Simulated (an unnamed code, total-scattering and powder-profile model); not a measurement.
**A powder scan of Mg3AlN**

Simulated profile: kinematic lines, pseudo-Voigt shape with a Gaussian part from the instrument and a Lorentzian part 0.9λ/(D cos θ) + 4ε tan θ from the sample; no absorption or asymmetry.

Set-up: Mo Kα1+Kα2 X-rays, λ = 0.709319 Å (Kα1); 2° to 55° in steps of 0.013°; instrument width H² = U tan²θ + V tan θ + W with U = 0.0171, V = -0.00481, W = 0.0106 deg²; strongest peak 30000 counts, Poisson noise, background 5 % of it at low angle. The phase is pure Mg3AlN. A made-up structure: cell and coordinates come from a PBE relaxation of a made-up starting structure. Peaks picked from the smoothed scan:

| 2θ (°) | height | FWHM (°) |
| --- | --- | --- |
| 9.406 | 8.2 | 0.159 |
| 13.325 | 8.5 | 0.183 |
| 16.325 | 100.0 | 0.194 |
| 18.866 | 78.6 | 0.207 |
| 21.121 | 2.1 | 0.208 |
| 23.151 | 1.9 | 0.239 |
| 26.794 | 44.1 | 0.255 |
| 30.009 | 0.7 | 0.198 |
| 31.531 | 31.3 | 0.154 |
| 31.722 | 16.9 | 0.068 |
| 32.969 | 12.5 | 0.149 |
| 33.180 | 6.6 | 0.074 |
| 35.711 | 0.6 | 0.140 |
| 38.253 | 4.9 | 0.138 |
| 38.480 | 2.4 | 0.101 |
| 41.840 | 7.9 | 0.145 |
| 42.095 | 4.0 | 0.104 |
| 42.984 | 9.8 | 0.151 |
| 43.252 | 5.0 | 0.110 |
| 47.319 | 5.4 | 0.159 |
| 47.616 | 2.8 | 0.122 |
| 50.374 | 3.2 | 0.154 |
| 50.704 | 1.6 | 0.121 |

Picked widths are read at half the prominence, so those of peaks with close neighbours or at the end of the range are artefacts. Some picked peaks are Kα2 partners.

Q: What cell do the peaks give, and how far can it be trusted?

On cubic axes (1/d² = (h² + k² + l²)/a²) the peaks free of neighbours at other d are 9.406° = 100, 13.325° = 110, 16.325° = 111, 18.866° = 200, 23.151° = 211, 26.794° = 220, 31.531° = 311, 32.969° = 222, 38.253° = 400, 41.840° = 331, 42.984° = 420, 47.319° = 422, 50.374° = 511+333. Least squares on the picked positions gives a = 4.3295 Å, r.m.s. 0.0075° in 2θ. The other picked peaks are weak, overlap or lie at the end of the range, and are left out of the fit. Where Kα1 and Kα2 aren't resolved the maximum lies above the Kα1 position, which biases the cell low.

The simulation used a = 4.3297 Å in Pm-3m, with crystallites of 60 nm; 19 lines above 0.2 % of the strongest lie in the range and 23 maxima were picked. The fitted edges miss the true ones by up to 0.0002 Å.

In the true structure no condition holds for general hkl: the lattice is primitive. The space group sets no further condition on zones or rows. Absences alone leave P23, Pm-3, P432, P-43m and Pm-3m; intensities must choose among them.

Run time: 3.5 s on 4 threads of Intel Xeon at 2.60GHz (Ice Lake), shared host (unnamed code, cell relaxation, PBE, Mg3AlN, 5 atoms, k-mesh 6×6×6, cutoff 420 eV).

[A formula made up here can match a known compound.]
